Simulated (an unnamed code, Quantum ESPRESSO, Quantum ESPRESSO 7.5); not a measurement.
# 2H-MoSTe, 1 layer in a field-effect set-up

Aim: where the induced charge goes and how the bands change when 2H-MoSTe, 1 layer is doped by a gate.

Program: Quantum ESPRESSO 7.5. Level of theory: plane-wave DFT, PBE, GBRV ultrasoft pseudopotentials (geometry by the unnamed code with PAW datasets; geometry under PBE). Results are calculated unless marked as measured.

## 1. The starting structure

The cell holds 3 atoms: 1 Te, 1 Mo and 1 S. Cell: a = 3.365 Å, b = 3.365 Å, c = 25.499 Å, α = 90.0°, β = 90.0°, γ = 120.0°. It derives from MoSTe. Vacuum lies along c.

Structure file:

```cif
data_structure
_symmetry_space_group_name_H-M 'P 1'
_symmetry_Int_Tables_number 1
_cell_length_a 3.3650
_cell_length_b 3.3650
_cell_length_c 25.4994
_cell_angle_alpha 90.000
_cell_angle_beta 90.000
_cell_angle_gamma 120.000
_cell_volume 250.05
loop_
_atom_site_label
_atom_site_type_symbol
_atom_site_fract_x
_atom_site_fract_y
_atom_site_fract_z
_atom_site_occupancy
Te1 Te 0.33333 0.66667 0.43138 1
Mo2 Mo 0.00000 0.00000 0.50969 1
S3 S 0.33333 0.66667 0.56862 1
```

This sheet is a model structure: its symmetry is held, and its stability is not tested here.

## 2. Relaxation with the unnamed code

A relaxation in the unnamed code fixes the structure of this slab for the runs on it.

input.yaml

```yaml
crystal:
  lattice:
    - [3.365, 0.0, 0.0]
    - [-1.6825, 2.9141754837, 0.0]
    - [0.0, 0.0, 25.4993515543]
  atoms:
    - { symbol: Te, position: [0.3333333333, 0.6666666667, 0.4313835188] }
    - { symbol: Mo, position: [0.0, 0.0, 0.5096931347] }
    - { symbol: S, position: [0.3333333333, 0.6666666667, 0.5686164812] }
kpoints:
  mp_grid: { grid: [12, 12, 1] }
hamiltonian:
  xc: pbe
scf:
  occupations: { method: fermi_dirac, width: 0.05 }
  convergence: { dr2_threshold: 1.0e-08 }
efield:
  axis: 3
  dipole_correction: true
  ramp_position: 0.97
  ramp_width: 0.04
relax:
  f_tol: 0.01
  cell: { fix: [c, alpha, beta] }
output:
  write_potential: true
  write_density: true
  volumetric_format: npy
```

Command:

```sh
dft run input.yaml --threads 4 --pin off --max-ram 8192MiB --backend cpu --events-out ev --progress --plain --runs-dir out
```

Numbers of over 12 decimals in the logs are rounded to 6 here.

The program printed:

```text
Warning: relax.cell: scf.convergence.dr2_threshold = 1e-8 eV is looser than the 3e-10 eV advised for a relaxation that steers and ends on the stress (1e-10 eV for each atom of the cell: 3). What an SCF threshold leaves in a stress goes as its square root, and in the free energy as the threshold itself, and one threshold admits the most on a small cell: [figures from the program's tests cut] Set scf.convergence.dr2_threshold to 3e-10 eV or tighter. The threshold is an SCF's pass mark: one that does not reach it within its budget of iterations ends unconverged, or closes short of it on a stop that the run arms, and scf.convergence.dr2_threshold's page says what that costs each kind of run
Engine: dft, aarch64-unknown-linux-gnu
Pseudopotentials: kind: paw
Pseudopotential: Te, paw, valence charge 16, recommended cutoff 420 eV (normal), Te.paw
Pseudopotential: Mo, paw, valence charge 14, recommended cutoff 420 eV (normal), Mo.paw
Pseudopotential: S, paw, valence charge 6, recommended cutoff 420 eV (normal), S.paw
Functional definition: PBE
  parameter kappa = 0.804
  parameter beta = 0.066725
  exchange = pbe_x(kappa = kappa, mu = beta*pi^2/3)
  correlation = pbe_c(beta = beta)
Crystal: 3 atoms, lattice volume = 250.052 Å³
Basis set: ecut = 420 eV, 4897 PW (Γ), exchange–correlation on 48×48×360 points (8 copies of the dense FFT grid, shifted against one another)
Bands: 22, of which v1, the nominal top of the filled ones, is band 18 counted from 1 (17 counted from 0)
Symmetry: 6 space group operations
Space group: P3m1 (ITA 156), of the structure as read, at distance tolerance 6.3e-5 Å
k-points: 19 of 144 (time reversal used)
Non-local potential: Te, projectors of the file, l = 0: 2, l = 1: 2, l = 2: 2, l = 3: 2
Non-local potential: Mo, projectors of the file, l = 0: 3, l = 1: 2, l = 2: 2, l = 3: 1
Non-local potential: S, projectors of the file, l = 0: 2, l = 1: 2, l = 2: 2
PAW form: soft (Blöchl's): semilocal exchange-correlation on the pseudo side does not see the compensation charge
PAW one-centre angular grid: Te, 590 points (default); XC on 64 Gauss nodes
PAW one-centre angular grid: Mo, 590 points (default); XC on 64 Gauss nodes
PAW one-centre angular grid: S, 110 points (default); XC on 64 Gauss nodes
Initial density: superposition of atomic densities (neutral atoms: chi_scale 0, normalization atom), corrected by the library's trained network
Initial wavefunctions: pseudopotential atomic-orbital guess
Functional: x = pbe(κ = 0.804, μ = 0.219515), c = pbe(β = 0.066725)
SCF iter   1: F=—  HF=-12839.508612 eV  |F-HF|=—  |Δ(HF+E_count)|=         —  Δρ=3.07e-3  dr2=4.00e-2  ethr=1.77e-3  p=-0.076 e·Å  D=-5.52e-2 V/Å  ΔV_dip=1.41 eV  dr2_dipole=2.96e-3  V_vac-E_F(+/−)=5.41/4.00 eV  ⟨swp⟩=10.2  Hψ=2502  notcnv=0
efield: sawtooth ramp at fractional position 0.9700 (set: `efield.ramp_position`, or a place that a band, a saddle search or an elastic batch's reference lends), width 0.0400; the density the first Hamiltonian is built on has a dipole p = -0.076 e·Å; the dipole correction subtracts the counter field D = -5.52e-2 V/Å, which shifts the + side's vacuum level by +1.41 eV against the − side's; the planar-averaged density in the ramp window peaks in size at 7.5e-6 e/Å³
preconditioner: auto → none  [insulator: Δε(μ)=0.968 eV  Ē_g=7.107 eV  σ=0.050 eV  W_gap=1.00  n_scr=16 (ndim 8)  ℏωp=10.0 eV  f_vac=0.711  D(μ)=0.00/eV (n_scr^D=0)  ε∞_Penn≈3.0]
SCF iter   2: F=—  HF=-12839.586814 eV  |F-HF|=—  |Δ(HF+E_count)|=   7.82e-2  Δρ=5.70e-3  dr2=9.06e-1  ethr=1.11e-4  p=-0.031 e·Å  D=-2.25e-2 V/Å  ΔV_dip=0.57 eV  dr2_dipole=1.83e-1  V_vac-E_F(+/−)=5.14/4.56 eV  ⟨swp⟩=4.3  Hψ=1210  notcnv=0
SCF iter   3: F=—  HF=-12839.512980 eV  |F-HF|=—  |Δ(HF+E_count)|=   7.38e-2  Δρ=1.52e-3  dr2=3.22e-2  ethr=1.11e-4  p=-0.092 e·Å  D=-6.66e-2 V/Å  ΔV_dip=1.70 eV  dr2_dipole=6.69e-3  V_vac-E_F(+/−)=5.49/3.79 eV  ⟨swp⟩=4.2  Hψ=977  notcnv=0
SCF iter   4: F=—  HF=-12839.511736 eV  |F-HF|=—  |Δ(HF+E_count)|=   1.24e-3  Δρ=7.17e-4  dr2=1.42e-3  ethr=8.93e-5  p=-0.082 e·Å  D=-5.91e-2 V/Å  ΔV_dip=1.51 eV  dr2_dipole=1.61e-7  V_vac-E_F(+/−)=5.40/3.89 eV  ⟨swp⟩=1.5  Hψ=588  notcnv=0
SCF iter   5: F=—  HF=-12839.512429 eV  |F-HF|=—  |Δ(HF+E_count)|=   6.93e-4  Δρ=6.14e-4  dr2=3.02e-3  ethr=3.95e-6  p=-0.085 e·Å  D=-6.14e-2 V/Å  ΔV_dip=1.57 eV  dr2_dipole=5.11e-5  V_vac-E_F(+/−)=5.46/3.89 eV  ⟨swp⟩=2.4  Hψ=568  notcnv=0
SCF iter   6: F=—  HF=-12839.512167 eV  |F-HF|=—  |Δ(HF+E_count)|=   2.62e-4  Δρ=1.14e-4  dr2=1.86e-5  ethr=3.95e-6  p=-0.084 e·Å  D=-6.06e-2 V/Å  ΔV_dip=1.55 eV  dr2_dipole=4.06e-7  V_vac-E_F(+/−)=5.42/3.87 eV  ⟨swp⟩=2.0  Hψ=530  notcnv=0
SCF iter   7: F=—  HF=-12839.512132 eV  |F-HF|=—  |Δ(HF+E_count)|=   3.54e-5  Δρ=2.26e-5  dr2=1.07e-6  ethr=5.16e-8  p=-0.084 e·Å  D=-6.06e-2 V/Å  ΔV_dip=1.55 eV  dr2_dipole=8.38e-8  V_vac-E_F(+/−)=5.42/3.87 eV  ⟨swp⟩=3.2  Hψ=829  notcnv=0
SCF iter   8: F=—  HF=-12839.512070 eV  |F-HF|=—  |Δ(HF+E_count)|=   6.23e-5  Δρ=5.99e-6  dr2=6.75e-8  ethr=2.97e-9  p=-0.084 e·Å  D=-6.06e-2 V/Å  ΔV_dip=1.54 eV  dr2_dipole=8.45e-9  V_vac-E_F(+/−)=5.42/3.87 eV  ⟨swp⟩=2.2  Hψ=618  notcnv=0
SCF iter   9: F=-12839.512070 eV  HF=-12839.512070 eV  |F-HF|=6.51e-8  |Δ(HF+E_count)|=   2.06e-7  Δρ=1.68e-6  dr2=4.71e-9  ethr=2.78e-11  p=-0.084 e·Å  D=-6.05e-2 V/Å  ΔV_dip=1.54 eV  dr2_dipole=8.11e-11  V_vac-E_F(+/−)=5.42/3.88 eV  ⟨swp⟩=8.4  Hψ=3025  notcnv=0
SCF 1 converged in 9 iterations: F = -12839.512070 eV  dr2 = 4.71e-9
  greatest PAW one-centre occupation: 0.998 electrons in one spin orbital (limit 2), on the Mo atom at site 1 (counted from 0), in its partial waves of l = 0
relax step   1: F+E_penalty+E_count = -12839.51207005 eV  Δ(F+E_penalty+E_count) = +0.000e0 eV  max|allowed force component| = 1.018e0 eV/Å  Δτ_max = 0.0000 Å  P = -1.029 GPa  Ω = 250.052 Å³  fix = [c, alpha, beta]  reactions: c -1.839 GPa  (9 SCF iters, accepted)
Crystal: 3 atoms, lattice volume = 251.062 Å³
Basis set: ecut = 420 eV, 4933 PW (Γ), exchange–correlation on 48×48×360 points (8 copies of the dense FFT grid, shifted against one another)
Initial density: handed on by an earlier stage of this run
Initial wavefunctions: those handed on with the density
iter 1 solved again at ethr=4.73e-4 eV; its pass at ethr=3.10e-3 eV (dr2=1.70e-1 eV) is discarded
SCF iter   1: F=—  HF=-12839.385027 eV  |F-HF|=—  |Δ(HF+E_count)|=         —  Δρ=6.73e-3  dr2=1.73e-1  ethr=4.73e-4  p=-0.084 e·Å  D=-6.05e-2 V/Å  ΔV_dip=1.54 eV  dr2_dipole=4.99e-3  V_vac-E_F(+/−)=5.60/4.06 eV  ⟨swp⟩=1.3  Hψ=2764  notcnv=0
[...]
SCF iter  11: F=-12839.566866 eV  HF=-12839.566866 eV  |F-HF|=7.85e-9  |Δ(HF+E_count)|=  4.46e-10  Δρ=1.10e-6  dr2=8.56e-9  ethr=2.78e-11  p=-0.081 e·Å  D=-5.85e-2 V/Å  ΔV_dip=1.49 eV  dr2_dipole=1.31e-10  V_vac-E_F(+/−)=5.35/3.86 eV  ⟨swp⟩=9.9  Hψ=2730  notcnv=0
SCF 3 converged in 11 iterations: F = -12839.566866 eV  dr2 = 8.56e-9
relax step   3: F+E_penalty+E_count = -12839.56686628 eV  Δ(F+E_penalty+E_count) = -5.480e-2 eV  max|allowed force component| = 2.445e-1 eV/Å  Δτ_max = 0.0592 Å  P = -0.253 GPa  Ω = 250.966 Å³  energy of the carried Pulay correction = -3.685e-5 eV  fix = [c, alpha, beta]  reactions: c -0.370 GPa  (11 SCF iters, accepted)
[...]
relax step   4: F+E_penalty+E_count = -12839.56957005 eV  Δ(F+E_penalty+E_count) = -2.704e-3 eV  max|allowed force component| = 3.592e-2 eV/Å  Δτ_max = 0.0147 Å  P = +0.042 GPa  Ω = 250.216 Å³  energy of the carried Pulay correction = -6.641e-6 eV  fix = [c, alpha, beta]  reactions: c +0.055 GPa  (8 SCF iters, accepted)
[...]
relax step   5: F+E_penalty+E_count = -12839.56962566 eV  Δ(F+E_penalty+E_count) = -5.562e-5 eV  max|allowed force component| = 2.302e-3 eV/Å  Δτ_max = 0.0017 Å  P = -0.001 GPa  Ω = 250.373 Å³  energy of the carried Pulay correction = -1.295e-5 eV  fix = [c, alpha, beta]  reactions: c -0.001 GPa  (7 SCF iters, accepted)
Initial wavefunctions: pseudopotential atomic-orbital guess (no wavefunctions were taken with the density)
iter 1 solved again at ethr=3.28e-7 eV; its pass at ethr=3.10e-3 eV (dr2=1.18e-4 eV) is discarded
SCF iter   1: F=—  HF=-12839.569441 eV  |F-HF|=—  |Δ(HF+E_count)|=         —  Δρ=1.94e-5  dr2=2.40e-8  ethr=3.28e-7  p=-0.080 e·Å  D=-5.79e-2 V/Å  ΔV_dip=1.48 eV  dr2_dipole=7.06e-10  V_vac-E_F(+/−)=5.35/3.87 eV  ⟨swp⟩=4.2  Hψ=3919  notcnv=0
efield: sawtooth ramp at fractional position 0.9700 (set: `efield.ramp_position`, or a place that a band, a saddle search or an elastic batch's reference lends), width 0.0400; the density the first Hamiltonian is built on has a dipole p = -0.080 e·Å; the dipole correction subtracts the counter field D = -5.79e-2 V/Å, which shifts the + side's vacuum level by +1.48 eV against the − side's; the planar-averaged density in the ramp window peaks in size at 4.2e-6 e/Å³
eigensolver tolerance schedule: the retry pair's looser diagonalisation over-reported the residual by 4911.32 of it (diagonalisation noise at 1.08 of the residual, at the tolerance the schedule requests for it); recorded, not acted on — ethr = c·dr2/N_el stays at c = 1.0e-1
preconditioner: auto → none  [insulator: Δε(μ)=1.001 eV  Ē_g=7.283 eV  σ=0.050 eV  W_gap=1.00  n_scr=16 (ndim 8)  ℏωp=10.0 eV  f_vac=0.716  D(μ)=0.00/eV (n_scr^D=0)  ε∞_Penn≈2.9]
SCF iter   2: F=—  HF=-12839.569546 eV  |F-HF|=—  |Δ(HF+E_count)|=   1.05e-4  Δρ=9.76e-6  dr2=6.56e-8  ethr=6.67e-11  p=-0.080 e·Å  D=-5.79e-2 V/Å  ΔV_dip=1.48 eV  dr2_dipole=1.39e-8  V_vac-E_F(+/−)=5.35/3.87 eV  ⟨swp⟩=3.8  Hψ=1126  notcnv=0
SCF iter   3: F=—  HF=-12839.569578 eV  |F-HF|=—  |Δ(HF+E_count)|=   3.19e-5  Δρ=7.62e-6  dr2=2.81e-7  ethr=6.67e-11  p=-0.080 e·Å  D=-5.78e-2 V/Å  ΔV_dip=1.47 eV  dr2_dipole=6.11e-8  V_vac-E_F(+/−)=5.35/3.87 eV  ⟨swp⟩=3.5  Hψ=705  notcnv=0  recentre
SCF iter   4: F=—  HF=-12839.569623 eV  |F-HF|=—  |Δ(HF+E_count)|=   4.45e-5  Δρ=2.90e-6  dr2=2.99e-8  ethr=6.67e-11  p=-0.080 e·Å  D=-5.79e-2 V/Å  ΔV_dip=1.48 eV  dr2_dipole=1.42e-9  V_vac-E_F(+/−)=5.35/3.87 eV  ⟨swp⟩=3.2  Hψ=648  notcnv=0
SCF iter   5: F=-12839.569636 eV  HF=-12839.569632 eV  |F-HF|=3.50e-6  |Δ(HF+E_count)|=   9.64e-6  Δρ=9.89e-7  dr2=3.53e-10  ethr=2.78e-11  p=-0.080 e·Å  D=-5.79e-2 V/Å  ΔV_dip=1.48 eV  dr2_dipole=6.96e-12  V_vac-E_F(+/−)=5.35/3.87 eV  ⟨swp⟩=9.7  Hψ=2980  notcnv=0
SCF 6 converged in 5 iterations: F = -12839.569636 eV  dr2 = 3.53e-10
relax step   6: F+E_penalty+E_count = -12839.56963565 eV  Δ(F+E_penalty+E_count) = -9.991e-6 eV  max|allowed force component| = 2.313e-3 eV/Å  Δτ_max = 0.0000 Å  P = -0.000 GPa  Ω = 250.373 Å³  fix = [c, alpha, beta]  reactions: c -0.001 GPa  stress off target by 2.50e-4 GPa on what of the cell is left free  SCF on the basis re-selected at this cell (its energy is not comparable with the rows above)  (5 SCF iters)
basis re-selected at this cell: Δ(F+E_penalty+E_count) = -9.991e-6 eV, ΔP = +0.000 GPa vs the last step (what re-selecting the basis moved, of the pressure what is left beyond the Pulay correction that the steps carried, after the strain that the cell walked since its last selection, with what the two solves' SCF thresholds leave and, on support functions, any second-order correction that the steps lacked; it is no m [...]
WARN: The input density's exchange-correlation potential varies sharply where the density is thin. Do not read a vacuum level from v_tot or v_xc, or from such a field of the output density. On a cell that repeats whose density bears no net charge and no dipole along the vacuum's axis use v_es (v_loc + v_h of the components); under efield.dipole_correction with no amplitude use v_es + v_field, which holds any external [...]
SCF converged after 5 iterations
Free energy (F): -12839.569636 eV
Harris-Foulkes:  -12839.569632 eV  (|F-HF|=3.50e-6)
Internal energy: -12839.569633 eV  (E = F + TS)
E sigma→0 (E₀):  -12839.569634 eV
Entropy (-TS):   -0.000003 eV (-0.001 meV/atom)
Fermi energy:    -0.280562 eV
Dipole field:    D = -0.057865 V/Å  (p = -0.080064 e·Å, saw-weighted, corrected)
Work function:   Φ+ = 5.3478 eV   Φ− = 3.8723 eV
Levels:          The Fermi level and band energies are counted from a zero that moves with the ramp; work functions are not
--- Per-component energies (eV) ---
  E_band       = -818.308659
  E_kinetic    = 728.677802
  E_local      = -35851.112486  (includes V_loc(G=0)·N_el)
  E_nonlocal   = -138.678717
  E_hartree    = 17696.456230
  E_xc         = -404.993592
  E_vxc        = -420.753314  (∫ρ·V_xc dr)
  E_paw        = -8464.140124  (= ΣΔE_a)
  E_vpaw       = -529.112768  (= ΣTr[D̂ρ^β])
  E_aug_tail   = -0.000134  (compensation charges beyond the density's cutoff)
  E_efield     = 0.002316  (sawtooth field / dipole correction)
  E_vefield    = -0.244247  (∫n·V_field dr)
  E_ewald      = 13594.219071
  E_smearing   = -0.000003  (= −TS)
  E_closure    = 0.000000  (closes the sum)
  Σ components = -12839.569636   (vs F -12839.569636, Δ=0.00e0)
--- Forces (eV/Å), atoms counted from 1 ---
  atom   1  Te     0.00000000     0.00000000     0.00125019
  atom   2  Mo     0.00000000    -0.00000000    -0.00231219
  atom   3  S     -0.00000000     0.00000000     0.00106381
  max |Σ_I F_I| component: 1.81e-6 eV/Å
--- Stress (GPa, compression-positive) ---
       -0.000250       0.000000       0.000000
        0.000000      -0.000250      -0.000000
        0.000000      -0.000000      -0.000540
  P = ⅓ Tr σ = -0.0003 GPa (-0.003 kbar)
--- Band table (eV; the first three rows and the last of 19) ---
  k-point 0: bands = [... 14 lower, -3.3199, -1.8428, -1.8428, -0.7826, 1.6615, 1.6615, 2.6929, 2.6929]
  k-point 1: bands = [... 14 lower, -3.2067, -1.9814, -1.9271, -0.8184, 1.5292, 1.7160, 2.0756, 2.5622]
  k-point 2: bands = [... 14 lower, -3.3183, -2.3282, -2.0585, -1.0393, 1.0259, 1.5333, 1.6277, 2.4723]
  k-point 18: bands = [... 14 lower, -4.2699, -3.9491, -2.8987, -1.1833, 0.2188, 1.2934, 1.9491, 3.2393]
--- Relaxed structure (5 steps of the walk, 4 accepted, 1 SCFs on fresh bases) ---
  F+E_penalty+E_count = -12839.56963565 eV   max|allowed force component| = 2.313e-3 eV/Å   (the final SCF, on the basis selected at the relaxed cell)
  cell:  # Å, volume = 250.3729 Å³
    - [3.367160, 0, 0]
    - [-1.683580, 2.916046, 0]
    - [0, 0, 25.4993515543]
  atoms:
    - { symbol: Te, position: [0.333333, 0.666667, 0.434213] }
    - { symbol: Mo, position: [0, -3.7007434155248937e-17, 0.508879] }
    - { symbol: S, position: [0.333333, 0.666667, 0.566601] }
```

Run time: 26 s. Hardware: 4 threads of Arm Neoverse N1, shared host; peak memory 0.57 GiB; 99 s of CPU time.

Step by step:

```
step  energy less that of the first step (eV)  largest force component (eV/Å)  pressure (GPa)  volume (Å³)
   1                                   0.0000                          1.0177           -1.03       250.05
   2                                   0.1531                          2.6166            2.04       251.06
   3                                  -0.0548                          0.2445           -0.25       250.97
   4                                  -0.0575                          0.0359            0.04       250.22
   5                                  -0.0576                          0.0023            0.00       250.37
  6*                                  -0.0576                          0.0023            0.00       250.37
```

Relaxation steps marked * repeat the geometry before them on a plane-wave basis chosen anew for their cell, so energy and pressure can jump there. Relaxation step 2 was tried and not accepted.

Forces are held to the 6 operations that the run works with; a distortion that breaks them can't arise in this run.

```
cell as run  before  after  change
      a (Å)   3.365  3.367  +0.1 %
      b (Å)   3.365  3.367  +0.1 %
```

The atoms that moved most (Å, along periodic axes as changes of fractional coordinates times the final cell, across vacuum about the mean position):

```
atom     dx     dy      dz  length
 Te1  0.000  0.000   0.072   0.072
  S3  0.000  0.000  -0.051   0.051
 Mo2  0.000  0.000  -0.021   0.021
```

Final coordinates:

```cif
data_structure
_symmetry_space_group_name_H-M 'P 1'
_symmetry_Int_Tables_number 1
_cell_length_a 3.3672
_cell_length_b 3.3672
_cell_length_c 25.4994
_cell_angle_alpha 90.000
_cell_angle_beta 90.000
_cell_angle_gamma 120.000
_cell_volume 250.37
loop_
_atom_site_label
_atom_site_type_symbol
_atom_site_fract_x
_atom_site_fract_y
_atom_site_fract_z
_atom_site_occupancy
Te1 Te 0.33333 0.66667 0.43421 1
Mo2 Mo 0.00000 0.00000 0.50888 1
S3 S 0.33333 0.66667 0.56660 1
```

Read from the output:

- free energy: -12839.5696 eV
- Fermi energy: -0.2806 eV
- gap by band count: 1.001 eV
- symmetry operations: 6
- dipole along the normal: -0.08006 e·Å
- vacuum level at the upper face over a Fermi level inside the gap: 5.348 eV
- vacuum level at the lower face over a Fermi level inside the gap: 3.872 eV

(Continued in part 2 of 8.)

[Logs are printed without paths, hosts, clocks, repeated set-up lines and the standing remarks that a program may print on its own settings, such as how far it seeks lower states.]

[Hosts, paths, dates, database ids (printed as entryN), source tags and the programs' standing remarks are cut or masked in the printed files.]

[Maps of the electrostatic potential energy from the unnamed code leave out the sawtooth potential of an applied field or a dipole correction, so their vacuum need not be flat; planar profiles and work functions include it.]
